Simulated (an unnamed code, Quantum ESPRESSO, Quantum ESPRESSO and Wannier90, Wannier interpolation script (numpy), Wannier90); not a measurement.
# 2H YF2 monolayer: intrinsic Hall effects

Aim: the intrinsic anomalous Hall and Nernst conductivities of 2H YF2 monolayer, and how far they are converged.

Program: Quantum ESPRESSO and Wannier90. Level of theory: PBE, plane waves, spinors with spin–orbit coupling; Wannier interpolation. Results are calculated unless marked as measured.

## 1. The structure

The cell holds 3 atoms: 1 Y and 2 F. Its edges and angles: a = 3.147 Å, b = 3.147 Å, c = 16.200 Å, α = 90.0°, β = 90.0°, γ = 120.0°. own sheet built from covalent radii, 13 A of vacuum; start for a relaxation. Vacuum lies along c.

As a file:

```
Y F
1.0
     3.14678    0.00000    0.00000
    -1.57339    2.72519    0.00000
     0.00000    0.00000   16.20000
Y F
1 2
Cartesian
  0.0000 0.0000 8.1000
  0.0000 1.8168 9.6996
  0.0000 1.8168 6.5004
```

 

## 2. Coarse relaxation

The built sheet is only a guess, so atoms and in-plane cell are relaxed first, cheaply: no spin–orbit coupling and a coarse mesh. The height of the cell is held.

Contents of input.yaml:

```yaml
crystal:
  lattice:
    - [3.14678, 0.0, 0.0]
    - [-1.57339, 2.725191, 0.0]
    - [0.0, 0.0, 16.2]
  atoms:
    - { symbol: "Y", position: [0.0, 0.0, 0.5], spin: 1.0 }
    - { symbol: F, position: [0.33333333, 0.66666667, 0.59873771] }
    - { symbol: F, position: [0.33333333, 0.66666667, 0.40126229] }
magnetization:
  spin_polarized: true
kpoints:
  mp_grid: { grid: [6, 6, 1] }
scf:
  occupations: { method: fermi_dirac, width: 0.05 }
  max_iter: 100
  lower_state_search: "off"
hamiltonian:
  xc: pbe
  pseudopotentials: { kind: paw, paw: { folder: soft_1 } }
relax:
  adjacent_minimum: "off"
  f_tol: 0.05
  max_steps: 40
  cell: { fix: [c, alpha, beta] }
```

On the command line:

```sh
dft run input.yaml --threads 4 --pin off --max-ram 10240MiB --backend cpu --events-out ev --progress --plain --runs-dir out
```

Numbers of over 12 decimals in the logs are rounded to 6 here.

The log of the run:

```text
Engine: dft, aarch64-unknown-linux-gnu
Pseudopotentials: kind: paw
Pseudopotential: Y, paw, valence charge 11, recommended cutoff 420 eV (normal), soft_1/Y.paw
Pseudopotential: F, paw, valence charge 7, recommended cutoff 420 eV (normal), soft_1/F.paw
Functional definition: PBE
  parameter kappa = 0.804
  parameter beta = 0.066725
[...]
cell:  # Å, volume = 163.0030 Å³
    - [3.408591, 0, 0.0]
    - [-1.704296, 2.951927, 0.0]
    - [0.0, 0.0, 16.2]
  atoms:
    - { symbol: Y, position: [3.7007434429898743e-17, 3.289549685743081e-17, 0.5] }
    - { symbol: F, position: [0.333333, 0.666667, 0.580307] }
    - { symbol: F, position: [0.333333, 0.666667, 0.419693] }
[key lines of the parts left out:]
SCF converged after 6 iterations
Magnetization: 1.0000 μB (13.0000 up, 12.0000 down)
Free energy (F): -5469.687804 eV
Fermi energy:    0.378173 eV
P = ⅓ Tr σ = 0.0017 GPa (0.017 kbar)
```

Wall time 6.3 s (4 threads of Arm Neoverse V2, shared host); peak memory 0.39 GiB.

Step by step:

```tsv
step	energy less that of the first step (eV)	largest force component (eV/Å)	pressure (GPa)	volume (Å³)
1	0.0000	1.9492	-0.21	138.92
2	-0.5972	0.4151	1.84	144.76
3	-0.7882	0.0292	0.19	158.91
4	-0.7889	0.0075	-0.08	160.24
5*	-0.8290	0.0038	0.34	160.24
6	-0.8320	0.0104	0.07	162.52
7	-0.8318	0.0024	0.00	163.00
8*	-0.8335	0.0022	0.00	163.00
```

Relaxation steps marked * repeat the geometry before them on a plane-wave basis chosen anew for their cell, so energy and pressure can jump there.

Forces are held to the 12 operations that the run works with; a distortion that breaks them can't arise in this run.

```tsv
cell as run	before	after	change
a (Å)	3.147	3.409	+8.3 %
b (Å)	3.147	3.409	+8.3 %
```

The atoms that moved most (Å, along periodic axes as changes of fractional coordinates times the final cell, across vacuum about the mean position):

```tsv
atom	dx	dy	dz	length
F3	0.000	0.000	0.299	0.299
F2	0.000	0.000	-0.299	0.299
```

Final coordinates:

```xyz
3
Lattice="3.4086 0.0000 0.0000 -1.7043 2.9519 0.0000 0.0000 0.0000 16.2000" Properties=species:S:1:pos:R:3
Y     0.0000    0.0000    8.1000
F     0.0000    1.9680    9.4010
F     0.0000    1.9680    6.7990
```

## 3. Relaxation

A finer mesh and a tighter force limit carry the relaxation on; a new start also renews the basis for the changed cell.

input.yaml, the sections that differ from step 2:

```yaml
crystal:
  lattice:
    - [3.408591411, 0.0, 0.0]
    - [-1.7042957055, 2.9519267531, 0.0]
    - [0.0, 0.0, 16.2]
  atoms:
    - { symbol: "Y", position: [0.0, 0.0, 0.5], spin: 1.0 }
    - { symbol: F, position: [0.3333333333, 0.6666666667, 0.5803073375] }
    - { symbol: F, position: [0.3333333333, 0.6666666667, 0.4196926625] }
kpoints:
  mp_grid: { grid: [8, 8, 1] }
relax:
  adjacent_minimum: "off"
  f_tol: 0.01
  max_steps: 60
  cell: { fix: [c, alpha, beta] }
# magnetization, scf, hamiltonian: as in step 2
```

The log of the run:

```text
[...]
Crystal: 3 atoms, lattice volume = 163.003 Å³
Basis set: ecut = 420 eV, 3187 PW (Γ), exchange–correlation on 48×48×240 points (8 copies of the dense FFT grid, shifted against one another)
Bands: 17, of which v1, the nominal top of the filled ones, is band 13 counted from 1 (12 counted from 0)
Symmetry: 12 space group operations
[...]
--- Relaxed structure (1 steps of the walk, 1 accepted, 1 SCFs on fresh bases) ---
[...]
cell:  # Å, volume = 163.0030 Å³
    - [3.408591, 0.0, 0.0]
    - [-1.704296, 2.951927, 0.0]
    - [0.0, 0.0, 16.2]
  atoms:
    - { symbol: Y, position: [0.0, -2.8783559898885975e-17, 0.500000] }
    - { symbol: F, position: [0.333333, 0.666667, 0.580307] }
    - { symbol: F, position: [0.333333, 0.666667, 0.419693] }
[key lines of the parts left out:]
SCF converged after 5 iterations
Magnetization: 1.0000 μB (13.0000 up, 12.0000 down)
Free energy (F): -5469.688013 eV
Fermi energy:    0.386879 eV
P = ⅓ Tr σ = 0.0011 GPa (0.011 kbar)
```

It took 2.4 s on 4 threads; peak memory 0.4 GiB.

Little changed from the start: no atom moved by 0.005 Å and no cell edge by 0.1 %.

The relaxations use PAW potentials, the runs below norm-conserving ones.

## 4. Self-consistent run

Anomalous and spin Hall currents need spin–orbit coupling here, so the states are spinors from the start. The run fixes the density and the energy scale for the windows of the Wannier step. With the coupling on, the direction of the moments lowers the symmetry and decides which components may be finite.

Starting order: parallel moments, majority spin along (0.00, 0.00, 1.00).

Contents of scf.in:

```
&control
  calculation = 'scf', prefix = 'w', outdir = './tmp', pseudo_dir = './pseudo'
/
&system
  ibrav = 0, nat = 3, ntyp = 2
  ecutwfc = 71
  occupations = 'smearing', smearing = 'fd', degauss = 0.003675
  nbnd = 39
  noncolin = .true., lspinorb = .true.
  starting_magnetization(1) = 0.136, angle1(1) = 0.0000, angle2(1) = 0.0000
/
&electrons
  conv_thr = 1e-09, mixing_beta = 0.4, mixing_mode = 'plain', electron_maxstep = 100
/
CELL_PARAMETERS angstrom
 3.40859141 0.00000000 0.00000000
 -1.70429571 2.95192675 0.00000000
 0.00000000 0.00000000 16.20000000
ATOMIC_SPECIES
 Y 1.0 Y.upf
 F 1.0 F.upf
ATOMIC_POSITIONS crystal
 Y 0.00000000 -0.00000000 0.50000000
 F 0.33333333 0.66666667 0.58030734
 F 0.33333333 0.66666667 0.41969266
K_POINTS automatic
 7 7 1 0 0 0
```

On the command line:

```sh
OMP_NUM_THREADS=1 mpirun -n 4 pw.x -nk 4 -in scf.in > scf.out
```

The log of the run:

```text
[excerpt: banner, timings and solver notes left out]
Program PWSCF v.7.5 starts
     bravais-lattice index     =            0
     lattice parameter (alat)  =       6.4413  a.u.
     unit-cell volume          =    1099.9986 (a.u.)^3
     number of atoms/cell      =            3
     number of atomic types    =            2
     number of electrons       =        25.00
     number of Kohn-Sham states=           39
     kinetic-energy cutoff     =      71.0000  Ry
     charge density cutoff     =     284.0000  Ry
     scf convergence threshold =      1.0E-09
     mixing beta               =       0.4000
     number of iterations used =            8  plain     mixing
     Exchange-correlation= PBE
                           (   1   4   3   4   0   0   0)
     Noncollinear calculation with spin-orbit
     celldm(1)=   6.441304  celldm(2)=   0.000000  celldm(3)=   0.000000
     celldm(4)=   0.000000  celldm(5)=   0.000000  celldm(6)=   0.000000
     crystal axes: (cart. coord. in units of alat)
               a(1) = (   1.000000   0.000000   0.000000 )
               a(2) = (  -0.500000   0.866025   0.000000 )
               a(3) = (   0.000000   0.000000   4.752696 )
     reciprocal axes: (cart. coord. in units 2 pi/alat)
               b(1) = (  1.000000  0.577350 -0.000000 )
               b(2) = (  0.000000  1.154701  0.000000 )
               b(3) = (  0.000000 -0.000000  0.210407 )
     PseudoPot. # 1 for Y  read from file:
     ./pseudo/Y.upf
     Pseudo is Norm-conserving + core correction, Zval = 11.0
     Generated using ONCVPSP code by D. R. Hamann
     PseudoPot. # 2 for F  read from file:
     ./pseudo/F.upf
     Pseudo is Norm-conserving + core correction, Zval =  7.0
     Generated using ONCVPSP code by D. R. Hamann
     atomic species   valence    mass     pseudopotential
     Y                11.00     1.00000     Y ( 1.00)
     F                 7.00     1.00000     F ( 1.00)
     12 Sym. Ops. (no inversion) found
   Cartesian axes
     site n.     atom                  positions (alat units)
         1        Y      tau(   1) = (   0.0000000   0.0000000   2.3763482  )
         2        F      tau(   2) = (  -0.0000000   0.5773503   2.7580246  )
         3        F      tau(   3) = (  -0.0000000   0.5773503   1.9946718  )
     number of k points=    12  Fermi-Dirac smearing, width (Ry)=  0.0037
                       cart. coord. in units 2pi/alat
        k(    1) = (   0.0000000   0.0000000   0.0000000), wk =   0.0204082
[... cut ...]
    -0.2862   1.3045   2.3928   2.5592   2.6516   2.8677   2.9019   3.5249
     3.6353   4.2998   4.3994   4.4901   4.5630   4.6670   4.6987
          k =-0.1429 0.4124 0.0000 ( 11093 PWs)   bands (ev):
   -43.5682 -43.2881 -26.1837 -25.8915 -25.3707 -25.2759 -24.1275 -23.8563
   -23.1273 -22.8916 -22.6721 -22.2138  -7.5135  -7.3744  -7.2773  -7.1996
    -7.1599  -7.0966  -6.7255  -6.6950  -6.6579  -6.5986  -5.9873  -5.9348
    -0.3107   1.2308   2.6891   2.8003   3.0574   3.2132   3.9109   4.3891
     4.4568   4.6740   5.3504   5.7100   5.7857   5.7871   6.1562
          k =-0.1429 0.5774 0.0000 ( 11082 PWs)   bands (ev):
   -43.5508 -43.2719 -26.3050 -25.9884 -25.2006 -25.1255 -24.2637 -23.9107
   -23.2056 -23.0017 -22.7070 -22.1636  -7.5493  -7.4286  -7.3949  -7.2823
    -7.0914  -7.0043  -6.7020  -6.6691  -6.6428  -6.5852  -6.0193  -5.9667
    -0.2961   1.2280   2.8343   2.9220   3.2177   3.3734   4.4746   4.6352
     4.7344   5.1312   7.0515   7.0896   7.1450   7.4100   7.6205
          k =-0.2857 0.4949 0.0000 ( 11077 PWs)   bands (ev):
   -43.5465 -43.2679 -26.3344 -25.9511 -25.1548 -25.0841 -24.4040 -23.8353
   -23.3737 -23.0769 -22.6663 -22.0595  -7.5669  -7.4376  -7.2515  -7.2106
    -7.1869  -7.0938  -6.7563  -6.6955  -6.5439  -6.5260  -6.0373  -5.9830
    -0.1992   1.4270   2.6924   3.1191   3.2575   3.6000   4.0574   4.3600
     4.4247   4.8588   7.1132   7.1617   7.2326   7.3945   8.1383
     the Fermi energy is     0.4129 ev
!    total energy              =    -180.59033579 Ry
     estimated scf accuracy    <          5.9E-11 Ry
     smearing contrib. (-TS)   =      -0.00000009 Ry
     internal energy E=F+TS    =    -180.59033570 Ry
     The total energy is F=E-TS. E is the sum of the following terms:
     one-electron contribution =    -722.16273594 Ry
     hartree contribution      =     365.51869043 Ry
     xc contribution           =     -38.22280660 Ry
     ewald contribution        =     214.27651641 Ry
     total magnetization       =    -0.00     0.00     1.00 Bohr mag/cell
     absolute magnetization    =     1.00 Bohr mag/cell
     convergence has been achieved in  11 iterations
     XML data file, charge density, pseudopotentials, collected wavefunctions
     Called by init_run:
     Called by electrons:
     Called by c_bands:
     Called by *egterg:
     Called by h_psi:
     General routines
     Parallel routines
=------------------------------------------------------------------------------=
   JOB DONE.
=------------------------------------------------------------------------------=
=------------------------------------------------------------------------------=
   JOB DONE.
=------------------------------------------------------------------------------=
```

Hardware: 4 MPI ranks.

Read from the output:

```
Fermi energy           : 0.4129 eV
magnetization          : 0, 0, 1 μB
absolute magnetization : 1 μB
```

Spin moment in the sphere by atom:

```tsv
atom	x (μB)	y (μB)	z (μB)	size
Y1	0.000	0.000	0.262	0.262
F2	0.000	0.000	0.037	0.037
F3	0.000	0.000	0.037	0.037
```

The run ends ferromagnetic, in the typed pattern.

## 5. States along a path

A path that lies mostly off the mesh serves as the test of the interpolation.

Contents of bands.in:

```
&control
  calculation = 'bands', prefix = 'w', outdir = './tmp', pseudo_dir = './pseudo', verbosity = 'low'
/
&system
  ibrav = 0, nat = 3, ntyp = 2
  ecutwfc = 71
  occupations = 'smearing', smearing = 'fd', degauss = 0.003675
  nbnd = 39
  noncolin = .true., lspinorb = .true.
  starting_magnetization(1) = 0.136, angle1(1) = 0.0000, angle2(1) = 0.0000
/
&electrons
  conv_thr = 1e-09, mixing_beta = 0.4, mixing_mode = 'plain', electron_maxstep = 100, diago_full_acc = .true.
/
CELL_PARAMETERS angstrom
 3.40859141 0.00000000 0.00000000
 -1.70429571 2.95192675 0.00000000
 0.00000000 0.00000000 16.20000000
ATOMIC_SPECIES
 Y 1.0 Y.upf
 F 1.0 F.upf
ATOMIC_POSITIONS crystal
 Y 0.00000000 -0.00000000 0.50000000
 F 0.33333333 0.66666667 0.58030734
 F 0.33333333 0.66666667 0.41969266
K_POINTS crystal_b
4
 0.00000000 0.00000000 0.00000000 10
 0.50000000 -0.00000000 0.00000000 10
 0.33333333 0.33333333 0.00000000 10
 0.00000000 0.00000000 0.00000000 10
```

On the command line:

```sh
OMP_NUM_THREADS=1 mpirun -n 4 pw.x -nk 4 -in bands.in > bands.out
```

The log of the run:

```text
[excerpt: banner, timings and solver notes left out]
[banner, memory and clock lines left out]
     bravais-lattice index     =            0
     lattice parameter (alat)  =       6.4413  a.u.
     unit-cell volume          =    1099.9986 (a.u.)^3
     number of atoms/cell      =            3
     number of atomic types    =            2
     number of electrons       =        25.00
     number of Kohn-Sham states=           39
     kinetic-energy cutoff     =      71.0000  Ry
     charge density cutoff     =     284.0000  Ry
     Exchange-correlation= PBE
[...]
3.2066   3.2784   3.6348   3.7138   3.9736   4.0654   4.1793
          k = 0.0000 0.0000 0.0000 ( 11093 PWs)   bands (ev):
   -43.6565 -43.3710 -25.9541 -25.8601 -25.3217 -25.2605 -24.0370 -23.7714
   -22.8551 -22.4698 -22.3954 -22.3184  -7.8183  -7.6348  -6.9811  -6.9379
    -6.8634  -6.8178  -6.6975  -6.6584  -6.6369  -6.5976  -6.0084  -5.9575
    -0.5952   0.9269   1.6855   1.9988   2.3665   2.4375   2.9009   3.0011
     3.1621   3.2417   3.5748   3.6506   4.0046   4.0614   4.2169
     XML data file, pseudopotentials, collected wavefunctions
```

## 6. Non-self-consistent run

This interface needs every point of a uniform mesh, without symmetry, and many empty states for the outer window.

Contents of nscf.in:

```
&control
  calculation = 'nscf', prefix = 'w', outdir = './tmp', pseudo_dir = './pseudo', verbosity = 'low'
/
&system
  ibrav = 0, nat = 3, ntyp = 2
  ecutwfc = 71
  occupations = 'smearing', smearing = 'fd', degauss = 0.003675
  nbnd = 102
  noncolin = .true., lspinorb = .true.
  starting_magnetization(1) = 0.136, angle1(1) = 0.0000, angle2(1) = 0.0000
  nosym = .true., noinv = .true.
/
&electrons
  conv_thr = 1e-09, mixing_beta = 0.4, mixing_mode = 'plain', electron_maxstep = 100, diago_full_acc = .true.
/
CELL_PARAMETERS angstrom
 3.40859141 0.00000000 0.00000000
 -1.70429571 2.95192675 0.00000000
 0.00000000 0.00000000 16.20000000
ATOMIC_SPECIES
 Y 1.0 Y.upf
 F 1.0 F.upf
ATOMIC_POSITIONS crystal
 Y 0.00000000 -0.00000000 0.50000000
 F 0.33333333 0.66666667 0.58030734
 F 0.33333333 0.66666667 0.41969266
K_POINTS crystal
25
 0.0000000000 0.0000000000 0.0000000000 0.04000000
 0.0000000000 0.2000000000 0.0000000000 0.04000000
 0.0000000000 0.4000000000 0.0000000000 0.04000000
 ... (the rest of the uniform mesh)
```

On the command line:

```sh
OMP_NUM_THREADS=1 mpirun -n 4 pw.x -nk 4 -in nscf.in > nscf.out
```

The log of the run:

```text
[excerpt: banner, timings and solver notes left out]
[banner, memory and clock lines left out]
     bravais-lattice index     =            0
     lattice parameter (alat)  =       6.4413  a.u.
     unit-cell volume          =    1099.9986 (a.u.)^3
     number of atoms/cell      =            3
     number of atomic types    =            2
     number of electrons       =        25.00
     number of Kohn-Sham states=          102
     kinetic-energy cutoff     =      71.0000  Ry
     charge density cutoff     =     284.0000  Ry
[...]
13.6607  13.7194  14.0734  14.2433  14.5688  14.6820  14.7514  15.0937
    15.6342  15.7988  15.8315  16.0156  16.5455  16.8864  17.1738  17.2901
    17.8837  18.1066  18.2401  18.3223  18.8507  19.1875  19.4971  19.6253
    19.6660  19.9031  20.0312  20.1828  20.3024  21.0689  21.4312  21.5875
    21.5994  21.7059  21.9123  22.0493  22.3466  22.4666
     the Fermi energy is     0.3953 ev
     (compare with:     0.4129 eV, computed in scf)
     XML data file, pseudopotentials, collected wavefunctions
```

## 7. Overlaps, projections and spin matrices

Overlaps between neighbouring points give spreads and the position operator; the spin matrices serve the spin current.

Contents of pw2wan.in:

```
&inputpp
  outdir = './tmp', prefix = 'w', seedname = 'w'
  write_mmn = .true., write_amn = .true., write_spn = .true., spn_formatted = .true.
/
```

On the command line:

```sh
OMP_NUM_THREADS=1 mpirun -n 4 pw2wannier90.x -in pw2wan.in > pw2wannier90.out
```

The log of the run:

```text
[excerpt: banner, timings and solver notes left out]
[banner, memory and clock lines left out]
     Reading nscf_save data
     ./tmp/w.save/
     IMPORTANT: XC functional enforced from input :
     Exchange-correlation= PBE
                           (   1   4   3   4   0   0   0)
     Any further DFT definition will be discarded
     Please, verify this is what you really want
     Reading collected, re-writing distributed wavefunctions
      Spin CASE ( non-collinear )
  Wannier mode is: standalone
  -----------------
  *** Reading nnkp
  -----------------
[...]
0.000000    0.000000    2.376348  2  1  1    1.000000
[... cut ...]
  *** Compute  A projections
  Number of local k points =       25
  AMN calculated
  ---------------
  *** Compute  M
  ---------------
  Number of local k points =       25
  MMN calculated
  ------------------
  *** Compute  Spin
  ------------------
  Number of local k points =       25
  SPIN calculated
  *** Orbital terms are not computed
  *** SHC terms are not computed
  ----------------
  *** Write bands
  ----------------
  *** Plot info is not printed
  *** Parity info is not printed
  ------------
  *** Stop pp
  ------------
     Internal routines:
     Internal routines:
```

(Continued in part 2 of 3.)

[Logs and program files are shortened in this print: banners, set-up blocks, solver, clock and traceback lines can be left out without a mark of their own.]

[Logs are printed without paths, hosts, clocks, repeated set-up lines and the standing remarks that a program may print on its own settings, such as how far it seeks lower states.]

[Hosts, paths, dates, database ids (printed as entryN), source tags and the programs' standing remarks are cut or masked in the printed files.]

[Where a cell is said to come from a database of computed structures, the database is the Materials Project.]

[Lattice constants of own cells that a recipe calls measured were typed without a cited source.]
